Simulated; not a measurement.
# Simulated STM of Pd(110) with every third atom of each close-packed row removed, part 3 of 3

Wanted: filled- and empty-state images of Pd(110) with every third atom of each close-packed row removed.

Plane-wave DFT, PBE, built-in PAW (the session's first sound run).

So far, work function, upper face (eV): step 2 (relaxation) 4.70.

## (3) Images and spectra (continued)

Level of this step: plane-wave DFT, PBE, built-in PAW; Tersoff-Hamann images.

Band density in the cb plane at fractional x = 0.000, with atoms of Pd within 0.2 Å of it.

Values in Å⁻³, 12 rows by 16 columns, each cell a mean:
```
0.0 0.0 0.0 0.0 0.1 0.8 0.4 0.1 0.8 0.1 0.6 1.1 0.1 0.0 0.0 0.0
0.0 0.0 0.0 0.0 0.0 0.1 0.0 0.0 0.1 0.0 0.1 0.2 0.0 0.0 0.0 0.0
0.0 0.0 0.0 0.0 0.0 0.2 0.1 0.0 0.2 0.1 0.0 0.0 0.0 0.0 0.0 0.0
0.0 0.0 0.0 0.0 0.1 1.3 0.7 0.1 1.0 0.3 0.0 0.0 0.0 0.0 0.0 0.0
0.0 0.0 0.0 0.0 0.1 0.9 0.5 0.1 0.7 0.2 0.0 0.0 0.0 0.0 0.0 0.0
0.0 0.0 0.0 0.0 0.0 0.1 0.0 0.0 0.1 0.0 0.0 0.0 0.0 0.0 0.0 0.0
0.0 0.0 0.0 0.0 0.0 0.2 0.1 0.0 0.2 0.0 0.1 0.4 0.0 0.0 0.0 0.0
0.0 0.0 0.0 0.0 0.1 1.2 0.6 0.2 1.0 0.2 0.7 1.3 0.1 0.0 0.0 0.0
0.0 0.0 0.0 0.0 0.1 0.8 0.5 0.1 0.7 0.1 0.6 1.0 0.1 0.0 0.0 0.0
0.0 0.0 0.0 0.0 0.0 0.1 0.0 0.0 0.1 0.0 0.0 0.1 0.0 0.0 0.0 0.0
0.0 0.0 0.0 0.0 0.0 0.2 0.1 0.0 0.2 0.0 0.1 0.2 0.0 0.0 0.0 0.0
0.0 0.0 0.0 0.0 0.1 1.2 0.6 0.2 1.0 0.2 0.7 1.2 0.1 0.0 0.0 0.0
```
Columns run along c (16.0 Å, from fractional 0.13 to 0.84 of the cell), rows up along b (8.3 Å). Atoms in or near the plane, at fractional coordinates: Pd at (0.38, 0.00), Pd at (0.38, 0.33), Pd at (0.38, 0.67), Pd at (0.50, 0.00), Pd at (0.50, 0.33), Pd at (0.51, 0.67), Pd at (0.62, 0.00), Pd at (0.62, 0.34).

By hand: a state at energy E under a flat barrier decays with κ = 0.512 √(barrier in eV) Å⁻¹. For the window at +0.1 V the mean barrier is 4.72 − (+0.05) = 4.67 eV, so κ = 1.11 Å⁻¹ for states at the zone centre; the fit gives 1.27 Å⁻¹. It is larger, as for states with momentum along the surface, which decay faster.

Over the biases and setpoints the corrugation runs from 0.70 to 1.3 Å.

## (4) Varying the input

A run with a changed input: it repeats the earlier run that gave the images with kpoints.mp_grid.grid from [16, 8, 1] to [4, 2, 1]; its output block differs too.

input.yaml reads:

```yaml
crystal:
  lattice:
    - [3.89, 0.0, 0.0]
    - [0.0, 8.2519361364, 0.0]
    - [0.0, 0.0, 22.5012907576]
  atoms:
    - { symbol: Pd, position: [0.0, 1.7e-09, 0.377756107] }
    - { symbol: Pd, position: [0.0, 0.3333333317, 0.377756107] }
    - { symbol: Pd, position: [0.0, 0.6666666667, 0.377756107] }
    - { symbol: Pd, position: [0.5, 0.1666666667, 0.4388780535] }
    - { symbol: Pd, position: [0.5, 0.5000000017, 0.4388780535] }
    - { symbol: Pd, position: [0.5, 0.8333333317, 0.4388780535] }
    - { symbol: Pd, position: [0.0, -0.0008730467, 0.500528415] }
    - { symbol: Pd, position: [0.0, 0.33420638, 0.500528415] }
    - { symbol: Pd, position: [0.0, 0.6666666667, 0.5051180856] }
    - { symbol: Pd, position: [0.5, 0.1666666667, 0.5651878778] }
    - { symbol: Pd, position: [0.5, 0.5043042635, 0.5665663828] }
    - { symbol: Pd, position: [0.5, 0.8290290698, 0.5665663828] }
    - { symbol: Pd, position: [0.0, -0.0029270375, 0.620811333] }
    - { symbol: Pd, position: [0.0, 0.3362603708, 0.620811333] }
kpoints:
  mp_grid: { grid: [4, 2, 1] }
hamiltonian:
  xc: pbe
scf:
  occupations: { method: fermi_dirac, width: 0.05 }
  convergence: { dr2_threshold: 1.0e-09 }
  n_extra_bands: 28
efield:
  axis: 3
  dipole_correction: true
  ramp_position: 0.97
  ramp_width: 0.06
output:
  band_densities: [{ e_range: [-0.5, 0] }, { e_range: [0, 0.5] }]
  write_potential: true
  write_density: true
  volumetric_format: npy
```

Launch:

```bash
dft run input.yaml --threads 4 --pin off --max-ram 6144MiB --backend cpu --events-out ev --progress --plain --runs-dir out
```

Numbers of over 12 decimals in the logs are rounded to 6 here.

The log of the run:

```text
[...]
Crystal: 14 atoms, lattice volume = 722.292 Å³
Basis set: ecut = 420 eV, 14173 PW (Γ)
Bands: 154, of which v1, the nominal top of the filled ones, is band 126 counted from 1 (125 counted from 0)
Symmetry: 4 space group operations
[...]
k-points: 6 of 8
[...]
SCF iter   1: F=—  HF=-97613.296964 eV  |F-HF|=—  |Δ(HF+E_count)|=         —  Δρ=7.57e-3  dr2=1.35e0  ethr=1.77e-3  p=-0.009 e·Å  D=-2.21e-3 V/Å  ΔV_dip=0.05 eV  dr2_dipole=9.33e-2  V_vac-E_F(+/−)=4.63/4.58 eV  ⟨swp⟩=7.7  Hψ=4036  notcnv=0  defer=35
[...]
SCF iter  16: F=-97613.240935 eV  HF=-97613.240935 eV  |F-HF|=4.37e-11  |Δ(HF+E_count)|=   1.64e-9  Δρ=1.35e-7  dr2=2.90e-10  ethr=1.00e-12  p=0.018 e·Å  D=4.43e-3 V/Å  ΔV_dip=-0.10 eV  dr2_dipole=8.95e-12  V_vac-E_F(+/−)=4.75/4.85 eV  ⟨swp⟩=15.2  Hψ=3679  notcnv=0
SCF 1 converged in 16 iterations: F = -97613.240935 eV  dr2 = 2.90e-10
[...]
SCF converged after 16 iterations
Free energy (F): -97613.240935 eV
[...]
Internal energy: -97612.972904 eV  (E = F + TS)
E sigma→0 (E₀):  -97613.106919 eV
Entropy (-TS):   -0.268032 eV (-19.145 meV/atom)
Fermi energy:    2.208682 eV
Dipole field:    D = 0.004432 V/Å  (p = 0.017690 e·Å, saw-weighted, corrected)
Work function:   Φ+ = 4.7472 eV   Φ− = 4.8469 eV
[...]
--- Band table (eV; the first three rows and the last of 6) ---
  k-point 0: bands = [... 122 lower, 2.0368, 2.0599, 2.1234, 2.2096, 2.2767, 2.3367, 2.3668, 2.4454, ... 24 higher]
  k-point 1: bands = [... 122 lower, 2.0428, 2.0944, 2.1357, 2.2388, 2.2511, 2.2727, 2.5400, 2.5524, ... 24 higher]
  k-point 2: bands = [... 122 lower, 1.9825, 2.0230, 2.0979, 2.1172, 2.1340, 2.1674, 2.2442, 2.3337, ... 24 higher]
  k-point 5: bands = [... 122 lower, 2.2584, 2.2629, 2.3025, 2.3237, 2.5084, 2.6399, 2.6671, 2.7193, ... 24 higher]
--- Band densities, each state counted as filled ---
  window                                       electrons  max residual (eV)  cut levels
  e_range: [-0.5, 0]                           19.750000             2.2e-6           0
  e_range: [0, 0.5]                             7.500000             8.1e-6           0
```

Run time: 30 s. Hardware: 4 threads of Arm Neoverse V1, shared host; peak memory 2 GiB.

| quantity | this run | earlier run | difference |
| --- | --- | --- | --- |
| work function, upper face (eV) | 4.747 | 4.720 | 0.027 |
| work function, lower face (eV) | 4.847 | 4.821 | 0.026 |
| dipole along the normal (e·Å) | 0.01769 | 0.01784 | -1.5e-4 |
| decay constant at -0.5 V (Å⁻¹) | 1.258 | 1.275 | -0.017 |
| decay constant at +0.5 V (Å⁻¹) | 1.285 | 1.157 | 0.13 |

What moves beyond 0.01 in its unit (for the dipole 0.5 % and 5e-5 e·Å): decay constant at +0.5 V (+0.129 Å⁻¹), work function, upper face (+0.0269 eV), work function, lower face (+0.026 eV), decay constant at -0.5 V (-0.0174 Å⁻¹) and dipole along the normal (-0.00015 e·Å).

The change shows in the results, which are not taken further.

## (5) Varying the input: basis.ecutwfc = "500 eV"

Another changed input: it repeats the earlier run that gave the images with basis.ecutwfc to 500 eV; its output block differs too.

input.yaml, as its differences from that of step 4:

```diff
@@ -21,3 +21,3 @@
 kpoints:
-  mp_grid: { grid: [4, 2, 1] }
+  mp_grid: { grid: [16, 8, 1] }
 hamiltonian:
@@ -38 +38,3 @@
   volumetric_format: npy
+basis:
+  ecutwfc: "500 eV"
```

The log of the run:

```text
[...]
Crystal: 14 atoms, lattice volume = 722.292 Å³
Basis set: ecut = 500 eV, 18267 PW (Γ)
Bands: 154, of which v1, the nominal top of the filled ones, is band 126 counted from 1 (125 counted from 0)
Symmetry: 4 space group operations
[...]
k-points: 45 of 128
[...]
SCF iter   1: F=—  HF=-97613.366033 eV  |F-HF|=—  |Δ(HF+E_count)|=         —  Δρ=7.16e-3  dr2=1.45e0  ethr=1.77e-3  p=-0.009 e·Å  D=-2.21e-3 V/Å  ΔV_dip=0.05 eV  dr2_dipole=1.60e-1  V_vac-E_F(+/−)=4.63/4.58 eV  ⟨swp⟩=7.1  Hψ=30919  notcnv=0  defer=344
[...]
SCF iter  15: F=-97613.316276 eV  HF=-97613.316276 eV  |F-HF|=9.46e-10  |Δ(HF+E_count)|=   3.32e-9  Δρ=2.12e-7  dr2=5.77e-10  ethr=1.00e-12  p=0.018 e·Å  D=4.47e-3 V/Å  ΔV_dip=-0.10 eV  dr2_dipole=1.18e-12  V_vac-E_F(+/−)=4.72/4.82 eV  ⟨swp⟩=17.7  Hψ=30434  notcnv=0
SCF 1 converged in 15 iterations: F = -97613.316276 eV  dr2 = 5.77e-10
[...]
WARN: The input density's exchange-correlation potential varies sharply where the density is thin. Do not read a vacuum level from v_tot or v_xc, or from such a field of the output density. On a cell that repeats whose density bears no net charge and no dipole along the vacuum's axis use v_es (v_loc + v_h of the components); under efield.dipole_correction with no amplitude use v_es + v_field, which holds any external [...]
SCF converged after 15 iterations
the last check of whether an eigenvalue changes by more than its tolerance under the output density was not made (no_room)
Free energy (F): -97613.316276 eV
[...]
Internal energy: -97613.051332 eV  (E = F + TS)
E sigma→0 (E₀):  -97613.183804 eV
Entropy (-TS):   -0.264944 eV (-18.925 meV/atom)
Fermi energy:    2.230200 eV
Dipole field:    D = 0.004470 V/Å  (p = 0.017841 e·Å, saw-weighted, corrected)
Work function:   Φ+ = 4.7201 eV   Φ− = 4.8206 eV
[...]
--- Band table (eV; the first three rows and the last of 45) ---
  k-point 0: bands = [... 122 lower, 2.0599, 2.0807, 2.1411, 2.2235, 2.3132, 2.3702, 2.3938, 2.4633, ... 24 higher]
  k-point 1: bands = [... 122 lower, 2.0624, 2.0830, 2.1264, 2.2820, 2.3677, 2.3796, 2.5161, 2.5545, ... 24 higher]
  k-point 2: bands = [... 122 lower, 2.0689, 2.1195, 2.1285, 2.2493, 2.3208, 2.3355, 2.5362, 2.5458, ... 24 higher]
  k-point 44: bands = [... 122 lower, 2.2876, 2.2887, 2.3188, 2.3449, 2.5296, 2.6582, 2.6873, 2.7407, ... 24 higher]
--- Band densities, each state counted as filled ---
  window                                       electrons  max residual (eV)  cut levels
  e_range: [-0.5, 0]                           19.703125             3.7e-6           0
  e_range: [0, 0.5]                             7.062500             2.4e-5           0
```

Elapsed: 5.2 min, on 4 threads; peak memory 5.4 GiB.

This step gave:

```
energy at zero smearing  : -97613.1838 eV
decay constant at +0.5 V : 1.156 Å⁻¹
```

Tip height over the top atom over a1 and a2. Constant current at the density 2.809e-04 e/Å^3, sample bias -0.5 V.

Ten even steps from '_' (1.58 Å) to '@' (2.85 Å):
```
@@@@@@@@@@@@@@%%%%%%######**********######%%%%%%@@@@@@@@@@@@
@@@@@@@@@@@@%%%%%%######******++******######%%%%%%@@@@@@@@@@
%%%%%%%%%%%%%%######****++++++++++++++****######%%%%%%%%%%%%
##########********++++==================++++********########
++++++++++++======--------::::::::::--------======++++++++++
--------::::::::::::......................::::::::::::------
____________________________________________________________
____________________________________________________________
......................__________________....................
==========--------::::::::::::..::::::::::::--------========
**********++++++++======--------------======++++++++********
%%%%%%##########******++++==========++++******##########%%%%
@@@@@@@@%%%%%%%%######****++++++++++****######%%%%%%%%@@@@@@
@@@@@@@@@@@@@@%%%%%%####**************####%%%%%%@@@@@@@@@@@@
@@@@@@@@@@@@@@%%%%%%######**********######%%%%%%@@@@@@@@@@@@
@@@@@@@@@@@@%%%%%%######**************######%%%%%%@@@@@@@@@@
@@@@@@%%%%%%%%%%####******++++++++++******####%%%%%%%%%%@@@@
%%%%%%%%%%%%######****++++++======++++++****######%%%%%%%%%%
%%%%%%%%%%%%######******++++++==++++++******######%%%%%%%%%%
@@@@@@@@%%%%%%%%######****++++++++++****######%%%%%%%%@@@@@@
@@@@@@@@@@@@@@%%%%%%####**************####%%%%%%@@@@@@@@@@@@
@@@@@@@@@@@@@@%%%%%%######**********######%%%%%%@@@@@@@@@@@@
```
Columns: a1 from 0 to 0.967; rows upwards: a2 from 0 to 0.984.

| quantity | this run | earlier run | difference |
| --- | --- | --- | --- |
| work function, upper face (eV) | 4.720 | 4.720 | -2.3e-4 |
| work function, lower face (eV) | 4.821 | 4.821 | -2.3e-4 |
| dipole along the normal (e·Å) | 0.01784 | 0.01784 | 2.7e-7 |
| decay constant at -0.5 V (Å⁻¹) | 1.275 | 1.275 | -4.1e-4 |
| corrugation at -0.5 V, setpoint from 2.5 Å (Å) | 1.272 | 1.275 | -0.0026 |
| decay constant at +0.5 V (Å⁻¹) | 1.156 | 1.157 | -4.4e-4 |

Nothing in the table moves by 0.01 in its unit (for the dipole 0.5 % and 5e-5 e·Å).

## (6) Outcome

```json
{
  "work function": "4.72 eV",
  "filled states, sample bias -0.1 V, setpoint the mean density at 4 Å": "corrugation 1.2 Å, highest over Pd",
  "filled states, sample bias -0.5 V, setpoint the mean density at 2.5 Å": "corrugation 1.3 Å, highest over Pd",
  "filled states, sample bias -0.5 V, setpoint the mean density at 4 Å": "corrugation 0.79 Å, highest over Pd",
  "filled states, sample bias -1 V, setpoint the mean density at 2.5 Å": "corrugation 1.1 Å, highest over Pd",
  "filled states, sample bias -1 V, setpoint the mean density at 4 Å": "corrugation 0.70 Å, highest over Pd",
  "empty states, sample bias +0.1 V, setpoint the mean density at 4 Å": "corrugation 0.79 Å, highest over Pd",
  "empty states, sample bias +0.5 V, setpoint the mean density at 4 Å": "corrugation 0.95 Å, highest 1.4 Å off the nearest upper atom (Pd)",
  "empty states, sample bias +1 V, setpoint the mean density at 4 Å": "corrugation 0.85 Å, highest 1.4 Å off the nearest upper atom (Pd)"
}
```

What this shows: The bright spots lie over Pd in the filled states and over Pd or, by bias and height, over a site between the upper atoms in the empty states, with corrugations from 0.70 to 1.3 Å. Between 3 and 5 Å the density falls as exp(−2κz) with κ from 1.04 to 1.28 Å⁻¹, so the current drops by a factor of 8.1 to 13 per ångström. Windows of 0.1 eV or less hold few states of the mesh, so their images are sensitive to sampling. The Tersoff-Hamann model takes an s-wave tip and leaves out forces between tip and sample. Images nearer than 3 Å are at the edge of what it can describe. The in-plane cell was held at the value typed in, not relaxed. Spin-orbit coupling is left out, which matters for the bands of elements this heavy.

[Logs are printed without paths, hosts, clocks, repeated set-up lines and the standing remarks that a program may print on its own settings, such as how far it seeks lower states.]

[Hosts, paths, dates, database ids (printed as entryN), source tags and the programs' standing remarks are cut or masked in the printed files.]
